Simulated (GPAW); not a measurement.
# linear Fe chain, spacing 2.202 A: a ladder in the smearing

Two starts of linear Fe chain, spacing 2.202 A are run at each rung of the smearing. Which rung is enough?

Calculated with GPAW 26.7.0; LDA; plane waves with GPAW's PAW setups, scalar-relativistic.

## Step 1: The structure

The cell holds 1 atom: 1 Fe. Cell: a = 12.000 Å, b = 12.000 Å, c = 2.202 Å, α = 90.0°, β = 90.0°, γ = 90.0°. model lattice. Vacuum lies along a and b. The structure's axis is c.

## Step 2: Rung 1 (width 0.4 eV), start ferro +

A wide smearing converges easily but acts like a high temperature on the moments; each rung narrows it.

File order1.py:

```python
import json
import numpy as np
from ase import Atoms
from ase.parallel import paropen, parprint
from gpaw import GPAW

atoms = Atoms(['Fe'],
    cell=[[12.0, 0.0, 0.0],
         [0.0, 12.0, 0.0],
         [0.0, 0.0, 2.202]],
    scaled_positions=[[0.5, 0.5, 0.0]],
    pbc=True,
    magmoms=[2.8])
atoms.calc = GPAW(mode={'name': 'pw', 'ecut': 550},
    xc='LDA',
    kpts={'size': (1, 1, 12), 'gamma': True},
    occupations={'name': 'fermi-dirac', 'width': 0.4},
    convergence={'density': 1e-05, 'energy': 1e-05},
    maxiter=200,
    txt='order1.txt')
e = atoms.get_potential_energy(force_consistent=True)
res = {'free_energy': e, 'energy_sigma0': atoms.get_potential_energy(), 'fermi_energy': atoms.calc.get_fermi_level()}
res['moments'] = atoms.get_magnetic_moments().tolist()
res['total'] = atoms.get_magnetic_moment()
parprint('site moments (muB):', np.round(res['moments'], 3))
parprint(f"total moment: {res['total']:.3f} muB")
parprint(f'free energy: {e:.6f} eV')
atoms.calc.write('order1.gpw')
with paropen('results.json', 'w') as f:
    json.dump(res, f)
```

On the command line:

```sh
$ OMP_NUM_THREADS=1 python3 order1.py > order1.log
```

Numbers of over 12 decimals in the logs are rounded to 6 here.

Output:

```text
site moments (muB): [2.601]
total moment: 2.916 muB
free energy: -6.668596 eV

--- order1.txt ---
Input parameters:
  mode=PW(ecut=550),
  convergence={'density': 1e-05, 'energy': 1e-05},
  kpts=MonkhorstPack(size=(1, 1, 12), gamma=True),
  maxiter=200,
  occupations=Occupations(name='fermi-dirac', width=0.4),
  xc=XC(name='LDA')

Diagonalizing LCAO Hamiltonian
Converting LCAO to pw mode
        .----------------------------.
       /|                            |
      / |                            |
     /  .----------------------------.
    /  /                            /
   /  /                            /
  /  /                            /
 *  /              Fe            /
 | /                            /
 |/                            /
 *----------------------------*

Atoms  # Å, Bohr magnetons
|   | symbol |        x |        y |        z |    initial magnetic moments |
|---|--------|----------|----------|----------|-----------------------------|
| 0 |     Fe | 6.000000 | 6.000000 | 0.000000 | ( 0.0000,  0.0000,  2.8000) |

Unit cell  # Å
| periodic |         x |         y |        z |   lengths |    angles |
|----------|-----------|-----------|----------|-----------|-----------|
|      yes | 12.000000 |  0.000000 | 0.000000 | 12.000000 | 90.000000 |
|      yes |  0.000000 | 12.000000 | 0.000000 | 12.000000 | 90.000000 |
|      yes |  0.000000 |  0.000000 | 2.202000 |  2.202000 | 90.000000 |

Number of symmetries: 16

BZ-sampling:
  Number of BZ points: 12
  Number of IBZ points: 7

  Monkhorst-Pack size: [1, 1, 12]
  Monkhorst-Pack shift: [0.0, 0.0, 0.041667]

Plane wave coefficients: 9332
Cutoff: 550.0 eV

Spin-components: 2 (collinear spins)
Bands:           9
Projectors:      6
Spin-degeneracy: 1
Datatype:        complex128

Parallelization:
  kpt:    1
  domain: 1
  band:   1

Density:
  Valence electrons: 8.0
  Components: 2
  Grid points: [70 70 12]
  Charge: 0.0  # |e|

Potential:
  Grid points: [70 70 12]

[... setups left out ...]
Reference energy: -34557.939371  # eV

eigensolver:
  PPCG
  Converge bands: occupied
  niter=2

density mixing:
  MSR1-Mixer
  Pratt-step length: 0.05
  Maximum mixing coefficient: 0.75
  Old densities: 10
  SVD Regularization: 0.005
  Good broyden scale: 1.0
  Trust region scale: 1.0
  Backstep threshold: 4.0
  History deletion threshold: 6.0
  Fourier metric: weight=20.0, sigma=0.015

occupation numbers:
  Fermi-Dirac:
    width: 0.4000  # eV

poisson solver:
  ecut: 4400.0  # eV

xc functional:
  name: None

convergence criteria:
- Maximum integral of absolute [dens]ity change: 1e-05 electrons / valence electron
- Maximum [total energy] change in last 3 cyles: 1e-05 eV / valence electron
- Maximum integral of absolute [eigenst]ate change: 4e-08 eV^2 / valence electron
maximum number of iterations: 200

SCF iterations
|iter     |      energy | eigst |  dens |  magmom |
|---------|-------------|-------|-------|---------|
|iter:   1|       0s |   -6.986156 | +0.34 |       |  +2.8044|
|iter:   2|       1s |   -6.618828 | -0.85 | -0.63 |  +2.8044|
|iter:   3|       3s |   -6.107109 | -0.43 | -0.71 |  +2.8452|
|iter:   4|       4s |   -6.086515 | -1.68 | -1.14 |  +2.8709|
|iter:   5|       6s |   -6.085147 | -2.09 | -1.35 |  +2.9016|
|iter:   6|       7s |   -6.089859 | -2.54 | -1.86 |  +2.9078|
|iter:   7|       9s |   -6.092626 | -3.07 | -2.09 |  +2.9170|
|iter:   8|      10s |   -6.093101 | -3.74 | -2.84 |  +2.9175|
|iter:   9|      13s |   -6.092856 | -4.27 | -3.39 |  +2.9170|
|iter:  10|      15s |   -6.092954 | -4.78 | -3.51 |  +2.9167|
|iter:  11|      17s |   -6.092863 | -5.18 | -3.66 |  +2.9165|
|iter:  12|      19s |   -6.092839 | -5.39 | -4.37 |  +2.9163|
|iter:  13|      20s |   -6.092821c| -5.75 | -4.41 |  +2.9162|
|iter:  14|      22s |   -6.092823c| -6.20 | -4.54 |  +2.9162|
|iter:  15|      24s |   -6.092823c| -6.43 | -5.20c|  +2.9162|
|iter:  16|      25s |   -6.092825c| -6.65 | -5.35c|  +2.9162|
|iter:  17|      26s |   -6.092824c| -6.89 | -5.59c|  +2.9162|
|iter:  18|      27s |   -6.092824c| -7.15 | -5.96c|  +2.9162|
|iter:  19|      29s |   -6.092824c| -7.33 | -6.00c|  +2.9162|
|iter:  20|      30s |   -6.092824c| -7.56c| -6.11c|  +2.9162|

Converged in 20 steps
Energy contributions relative to reference atoms: (reference = -34557.939371)

Energy contributions:
  Kinetic:          17.339656
  Coulomb:         -14.020818
  Zero:             -0.031644
  External:          0.000000
  Xc:               -8.804245
  Entropy:          -1.151545
  Spinorbit:         0.000000
  ----------------------------
  Free energy:      -6.668596
  Extrapolated:     -6.092824

dipole moment: (-0.000060, -0.000060, -5.343976)  # |e|*Ang

Total magnetic moment: (0.000000, 0.000000, 2.916178)

Local magnetic moments
|        x |        y |        z |
|----------|----------|----------|
| 0.000000 | 0.000000 | 2.601407 |  # Fe   0

Fermi level: -4.016
Eigenvalues  # (at kpt = [0.000, 0.000, -0.000])
| band index |      eig [eV] | occ [0-1] |      eig [eV] | occ [0-1] |
|------------|---------------|-----------|---------------|-----------|
|          0 |        -8.770 |     1.000 |        -7.408 |     1.000 |
|          1 |        -6.434 |     0.998 |        -4.910 |     0.903 |
|          2 |        -6.434 |     0.998 |        -3.982 |     0.478 |
|          3 |        -6.345 |     0.997 |        -3.981 |     0.478 |
|          4 |        -4.404 |     0.725 |        -2.122 |     0.009 |
|          5 |        -4.404 |     0.725 |        -2.122 |     0.009 |
|          6 |        -2.542 |     0.025 |        -1.962 |     0.006 |
|          7 |        -2.542 |     0.025 |        -1.962 |     0.006 |
|          8 |         0.189 |     0.000 |         0.247 |     0.000 |

No gap
No difference between direct/indirect transitions
```

Run time: 36 s. Hardware: 1 MPI rank of AMD EPYC 7R43, shared host; peak memory 0.28 GiB.

Numbers from this step:

| Quantity | Value |
| --- | --- |
| magnetization | 2.916 μB |
| final state | ferromagnetic |
| largest moment | 2.601 μB |

After 20 cycles the largest moment stands at 2.60 μB.

## Step 3: Rung 1 (width 0.4 eV), start antiferro q=(0,0,1/2) +-

The second start gives the energy difference between the two end states, the quantity that is followed up the ladder. Its q is in fractions of the reciprocal vectors of the first run's cell.

order2.py is the script of step 2 with these lines changed:

```diff
@@ -6,12 +6,13 @@
 
-atoms = Atoms(['Fe'],
+atoms = Atoms(['Fe', 'Fe'],
     cell=[[12.0, 0.0, 0.0],
          [0.0, 12.0, 0.0],
-         [0.0, 0.0, 2.202]],
-    scaled_positions=[[0.5, 0.5, 0.0]],
+         [0.0, 0.0, 4.404]],
+    scaled_positions=[[0.5, 0.5, 0.0],
+         [0.5, 0.5, 0.5]],
     pbc=True,
-    magmoms=[2.8])
+    magmoms=[2.8, -2.8])
 atoms.calc = GPAW(mode={'name': 'pw', 'ecut': 550},
     xc='LDA',
-    kpts={'size': (1, 1, 12), 'gamma': True},
+    kpts={'size': (1, 1, 6), 'gamma': True},
     occupations={'name': 'fermi-dirac', 'width': 0.4},
@@ -19,3 +20,3 @@
     maxiter=200,
-    txt='order1.txt')
+    txt='order2.txt')
 e = atoms.get_potential_energy(force_consistent=True)
@@ -27,3 +28,3 @@
 parprint(f'free energy: {e:.6f} eV')
-atoms.calc.write('order1.gpw')
+atoms.calc.write('order2.gpw')
 with paropen('results.json', 'w') as f:
```

On the command line:

```sh
$ OMP_NUM_THREADS=1 python3 order2.py > order2.log
```

Output:

```text
site moments (muB): [ 2.317 -2.317]
total moment: 0.000 muB
free energy: -13.295369 eV

--- order2.txt ---
Input parameters:
  mode=PW(ecut=550),
  convergence={'density': 1e-05, 'energy': 1e-05},
  kpts=MonkhorstPack(size=(1, 1, 6), gamma=True),
  maxiter=200,
  occupations=Occupations(name='fermi-dirac', width=0.4),
  xc=XC(name='LDA')

Diagonalizing LCAO Hamiltonian
Converting LCAO to pw mode
        .----------------------------.
       /|                            |
      / |                            |
     /  |                            |
    /   |                            |
   /    .----------------------------.
  /    /           Fe               /
 *    /                            /
 |   /                            /
 |  /              Fe            /
 | /                            /
 |/                            /
 *----------------------------*

Atoms  # Å, Bohr magnetons
|   | symbol |        x |        y |        z |    initial magnetic moments |
|---|--------|----------|----------|----------|-----------------------------|
| 0 |     Fe | 6.000000 | 6.000000 | 0.000000 | ( 0.0000,  0.0000,  2.8000) |
| 1 |     Fe | 6.000000 | 6.000000 | 2.202000 | ( 0.0000,  0.0000, -2.8000) |

Number of symmetries: 16

BZ-sampling:
  Number of BZ points: 6
  Number of IBZ points: 4

  Monkhorst-Pack size: [1, 1, 6]
  Monkhorst-Pack shift: [0.0, 0.0, 0.083333]

Plane wave coefficients: 18617
Cutoff: 550.0 eV

Spin-components: 2 (collinear spins)
Bands:           14
Projectors:      12
Spin-degeneracy: 1
Datatype:        complex128

Parallelization:
  kpt:    1
  domain: 1
  band:   1

Density:
[...]
|iter:  20|      49s |  -11.955319c| -6.61 | -5.56c|  +0.0000|
|iter:  21|      51s |  -11.955320c| -6.83 | -5.71c|  +0.0000|
|iter:  22|      53s |  -11.955320c| -7.06 | -5.59c|  +0.0000|
|iter:  23|      55s |  -11.955320c| -7.26 | -5.47c|  +0.0000|
|iter:  24|      56s |  -11.955320c| -7.42c| -5.48c|  +0.0000|

Converged in 24 steps
Energy contributions relative to reference atoms: (reference = -69115.878741)

Energy contributions:
  Kinetic:          30.152214
  Coulomb:         -24.391479
  Zero:             -0.057799
  External:          0.000000
  Xc:              -16.318206
  Entropy:          -2.680099
  Spinorbit:         0.000000
  ----------------------------
  Free energy:     -13.295369
  Extrapolated:    -11.955320

dipole moment: (-0.000120, -0.000120, -10.707975)  # |e|*Ang

Total magnetic moment: (0.000000, 0.000000, 0.000006)

Local magnetic moments
|        x |        y |         z |
|----------|----------|-----------|
| 0.000000 | 0.000000 |  2.317308 |  # Fe   0
| 0.000000 | 0.000000 | -2.317297 |  # Fe   1

Fermi level: -4.033
Eigenvalues  # (at kpt = [0.000, 0.000, 0.000])
| band index |      eig [eV] | occ [0-1] |      eig [eV] | occ [0-1] |
|------------|---------------|-----------|---------------|-----------|
|          0 |        -8.314 |     1.000 |        -8.314 |     1.000 |
|          1 |        -6.816 |     0.999 |        -6.816 |     0.999 |
|          2 |        -6.816 |     0.999 |        -6.816 |     0.999 |
|          3 |        -6.084 |     0.994 |        -6.084 |     0.994 |
|          4 |        -6.084 |     0.994 |        -6.084 |     0.994 |
[...]
|         10 |        -3.176 |     0.105 |        -3.175 |     0.105 |
|         11 |        -2.348 |     0.015 |        -2.348 |     0.015 |
|         12 |        -2.348 |     0.015 |        -2.348 |     0.015 |
|         13 |        -0.025 |     0.000 |        -0.025 |     0.000 |

No gap
No difference between direct/indirect transitions
```

Run time: 63 s. Hardware: 1 MPI rank; peak memory 0.44 GiB.

Read from the output:

| Quantity | Value |
| --- | --- |
| magnetization | 0 μB |
| final state | antiferromagnetic |
| largest moment | 2.317 μB |

This start lies +20.9 meV a seeded atom from the first; its largest moment is 2.32 μB.

## Step 4: Rung 2 (width 0.2 eV), start ferro +

order1.py is the script of step 2 with these lines changed:

```diff
@@ -16,3 +16,3 @@
     kpts={'size': (1, 1, 12), 'gamma': True},
-    occupations={'name': 'fermi-dirac', 'width': 0.4},
+    occupations={'name': 'fermi-dirac', 'width': 0.2},
     convergence={'density': 1e-05, 'energy': 1e-05},
```

On the command line:

```sh
$ OMP_NUM_THREADS=1 python3 order1.py > order1.log
```

Output:

```text
site moments (muB): [2.873]
total moment: 3.187 muB
free energy: -6.239682 eV

--- order1.txt ---
Input parameters:
  mode=PW(ecut=550),
  convergence={'density': 1e-05, 'energy': 1e-05},
  kpts=MonkhorstPack(size=(1, 1, 12), gamma=True),
  maxiter=200,
  occupations=Occupations(name='fermi-dirac', width=0.2),
  xc=XC(name='LDA')

Diagonalizing LCAO Hamiltonian
Converting LCAO to pw mode
[...]
|          3 |        -6.346 |     1.000 |        -3.899 |     0.517 |
|          4 |        -4.419 |     0.935 |        -2.106 |     0.000 |
|          5 |        -4.419 |     0.935 |        -2.106 |     0.000 |
|          6 |        -2.542 |     0.001 |        -1.724 |     0.000 |
|          7 |        -2.542 |     0.001 |        -1.724 |     0.000 |
|          8 |         0.197 |     0.000 |         0.258 |     0.000 |

No gap
No difference between direct/indirect transitions


[key lines of the parts left out:]
Free energy:      -6.239682
Converged in 20 steps
dipole moment: (-0.000060, -0.000060, -5.345334)  # |e|*Ang
Fermi level: -3.886
```

Elapsed: 25 s, on 1 MPI rank; peak memory 0.29 GiB.

This step gave:

```yaml
magnetization: 3.187 μB
final_state: ferromagnetic
largest_moment: 2.873 μB
```

The largest moment moves by +0.27 μB from rung 1, at 0.69 times its CPU time.

## Step 5: Rung 2 (width 0.2 eV), start antiferro q=(0,0,1/2) +-

order2.py is the script of step 3 with these lines changed:

```diff
@@ -17,3 +17,3 @@
     kpts={'size': (1, 1, 6), 'gamma': True},
-    occupations={'name': 'fermi-dirac', 'width': 0.4},
+    occupations={'name': 'fermi-dirac', 'width': 0.2},
     convergence={'density': 1e-05, 'energy': 1e-05},
```

On the command line:

```sh
$ OMP_NUM_THREADS=1 python3 order2.py > order2.log
```

Output:

```text
site moments (muB): [ 2.338 -2.338]
total moment: -0.000 muB
free energy: -12.142269 eV

--- order2.txt ---
Input parameters:
  mode=PW(ecut=550),
  convergence={'density': 1e-05, 'energy': 1e-05},
  kpts=MonkhorstPack(size=(1, 1, 6), gamma=True),
  maxiter=200,
  occupations=Occupations(name='fermi-dirac', width=0.2),
  xc=XC(name='LDA')

Diagonalizing LCAO Hamiltonian
Converting LCAO to pw mode
[...]
|          3 |        -6.156 |     1.000 |        -6.156 |     1.000 |
|          4 |        -6.155 |     1.000 |        -6.155 |     1.000 |
[...]
|         10 |        -3.153 |     0.023 |        -3.153 |     0.023 |
|         11 |        -2.331 |     0.000 |        -2.331 |     0.000 |
|         12 |        -2.331 |     0.000 |        -2.331 |     0.000 |
|         13 |         0.028 |     0.000 |         0.028 |     0.000 |

No gap
No difference between direct/indirect transitions


[key lines of the parts left out:]
Free energy:     -12.142269
Converged in 21 steps
dipole moment: (-0.000120, -0.000120, -10.713088)  # |e|*Ang
Fermi level: -3.900
```

The job ended after 47 s (1 MPI rank; peak memory 0.44 GiB).

Read from the output:

* magnetization: 0 μB
* final state: antiferromagnetic
* largest moment: 2.338 μB

This start lies +168.5 meV a seeded atom from the first, a change of +147.6 meV since rung 1; its largest moment is 2.34 μB.

## Step 6: Rung 3 (width 0.1 eV), start ferro +

order1.py is the script of step 4 with these lines changed:

```diff
@@ -16,3 +16,3 @@
     kpts={'size': (1, 1, 12), 'gamma': True},
-    occupations={'name': 'fermi-dirac', 'width': 0.2},
+    occupations={'name': 'fermi-dirac', 'width': 0.1},
     convergence={'density': 1e-05, 'energy': 1e-05},
```

On the command line:

```sh
$ OMP_NUM_THREADS=1 python3 order1.py > order1.log
```

Output:

```text
site moments (muB): [2.896]
total moment: 3.183 muB
free energy: -6.129190 eV

--- order1.txt ---
Input parameters:
  mode=PW(ecut=550),
  convergence={'density': 1e-05, 'energy': 1e-05},
  kpts=MonkhorstPack(size=(1, 1, 12), gamma=True),
  maxiter=200,
  occupations=Occupations(name='fermi-dirac', width=0.1),
  xc=XC(name='LDA')

Diagonalizing LCAO Hamiltonian
Converting LCAO to pw mode
[...]
|          3 |        -6.329 |     1.000 |        -3.908 |     0.622 |
|          4 |        -4.387 |     0.995 |        -2.125 |     0.000 |
|          5 |        -4.387 |     0.995 |        -2.125 |     0.000 |
|          6 |        -2.536 |     0.000 |        -1.687 |     0.000 |
|          7 |        -2.536 |     0.000 |        -1.687 |     0.000 |
|          8 |         0.196 |     0.000 |         1.510 |     0.000 |

No gap
No difference between direct/indirect transitions


[key lines of the parts left out:]
Free energy:      -6.129190
Converged in 22 steps
dipole moment: (-0.000060, -0.000060, -5.343631)  # |e|*Ang
Fermi level: -3.858
```

Wall time 26 s (1 MPI rank); peak memory 0.29 GiB.

Numbers from this step:

```
magnetization  : 3.183 μB
final state    : ferromagnetic
largest moment : 2.896 μB
```

The largest moment moves by +0.02 μB from rung 2, at 1.1 times its CPU time.

## Step 7: Rung 3 (width 0.1 eV), start antiferro q=(0,0,1/2) +-

order2.py is the script of step 5 with these lines changed:

```diff
@@ -17,3 +17,3 @@
     kpts={'size': (1, 1, 6), 'gamma': True},
-    occupations={'name': 'fermi-dirac', 'width': 0.2},
+    occupations={'name': 'fermi-dirac', 'width': 0.1},
     convergence={'density': 1e-05, 'energy': 1e-05},
```

On the command line:

```sh
$ OMP_NUM_THREADS=1 python3 order2.py > order2.log
```

Output:

```text
site moments (muB): [ 2.311 -2.311]
total moment: -0.000 muB
free energy: -11.726267 eV

--- order2.txt ---
Input parameters:
  mode=PW(ecut=550),
  convergence={'density': 1e-05, 'energy': 1e-05},
  kpts=MonkhorstPack(size=(1, 1, 6), gamma=True),
  maxiter=200,
  occupations=Occupations(name='fermi-dirac', width=0.1),
  xc=XC(name='LDA')

Diagonalizing LCAO Hamiltonian
Converting LCAO to pw mode
[...]
|          3 |        -6.206 |     1.000 |        -6.206 |     1.000 |
|          4 |        -6.203 |     1.000 |        -6.203 |     1.000 |
[...]
|         10 |        -3.173 |     0.001 |        -3.173 |     0.001 |
|         11 |        -2.333 |     0.000 |        -2.333 |     0.000 |
|         12 |        -2.333 |     0.000 |        -2.333 |     0.000 |
|         13 |         0.038 |     0.000 |         0.038 |     0.000 |

No gap
No difference between direct/indirect transitions


[key lines of the parts left out:]
Free energy:     -11.726267
Converged in 23 steps
dipole moment: (-0.000120, -0.000120, -10.716231)  # |e|*Ang
Fermi level: -3.852
```

Wall time 55 s (1 MPI rank); peak memory 0.44 GiB.

This step gave:

* magnetization: 0 μB
* final state: antiferromagnetic
* largest moment: 2.311 μB

This start lies +266.1 meV a seeded atom from the first, a change of +97.5 meV since rung 2; its largest moment is 2.31 μB.

## Step 8: Rung 4 (width 0.05 eV), start ferro +

order1.py is the script of step 6 with these lines changed:

```diff
@@ -16,3 +16,3 @@
     kpts={'size': (1, 1, 12), 'gamma': True},
-    occupations={'name': 'fermi-dirac', 'width': 0.1},
+    occupations={'name': 'fermi-dirac', 'width': 0.05},
     convergence={'density': 1e-05, 'energy': 1e-05},
```

On the command line:

```sh
$ OMP_NUM_THREADS=1 python3 order1.py > order1.log
```

Output:

```text
site moments (muB): [2.894]
total moment: 3.167 muB
free energy: -6.098051 eV

--- order1.txt ---
Input parameters:
  mode=PW(ecut=550),
  convergence={'density': 1e-05, 'energy': 1e-05},
  kpts=MonkhorstPack(size=(1, 1, 12), gamma=True),
  maxiter=200,
  occupations=Occupations(name='fermi-dirac', width=0.05),
  xc=XC(name='LDA')

Diagonalizing LCAO Hamiltonian
Converting LCAO to pw mode
[...]
|          3 |        -6.320 |     1.000 |        -3.928 |     0.725 |
|          4 |        -4.367 |     1.000 |        -2.135 |     0.000 |
|          5 |        -4.367 |     1.000 |        -2.135 |     0.000 |
|          6 |        -2.535 |     0.000 |        -1.688 |     0.000 |
|          7 |        -2.535 |     0.000 |        -1.688 |     0.000 |
|          8 |         0.196 |     0.000 |         0.255 |     0.000 |

No gap
No difference between direct/indirect transitions


[key lines of the parts left out:]
Free energy:      -6.098051
Converged in 21 steps
dipole moment: (-0.000060, -0.000060, -5.343679)  # |e|*Ang
Fermi level: -3.880
```

Wall time 28 s (1 MPI rank); peak memory 0.28 GiB.

Read from the output:

```yaml
magnetization: 3.167 μB
final_state: ferromagnetic
largest_moment: 2.894 μB
```

The largest moment is that of rung 3, at 1.1 times its CPU time.

(Part 1 of 2 ends here.)

[Logs and program files are shortened in this print: banners, set-up blocks, solver, clock and traceback lines can be left out without a mark of their own.]

[Logs are printed without paths, hosts, clocks, repeated set-up lines and the standing remarks that a program may print on its own settings, such as how far it seeks lower states.]

[Hosts, paths, dates, database ids (printed as entryN), source tags and the programs' standing remarks are cut or masked in the printed files.]

[Where a cell is said to come from a database of computed structures, the database is the Materials Project.]
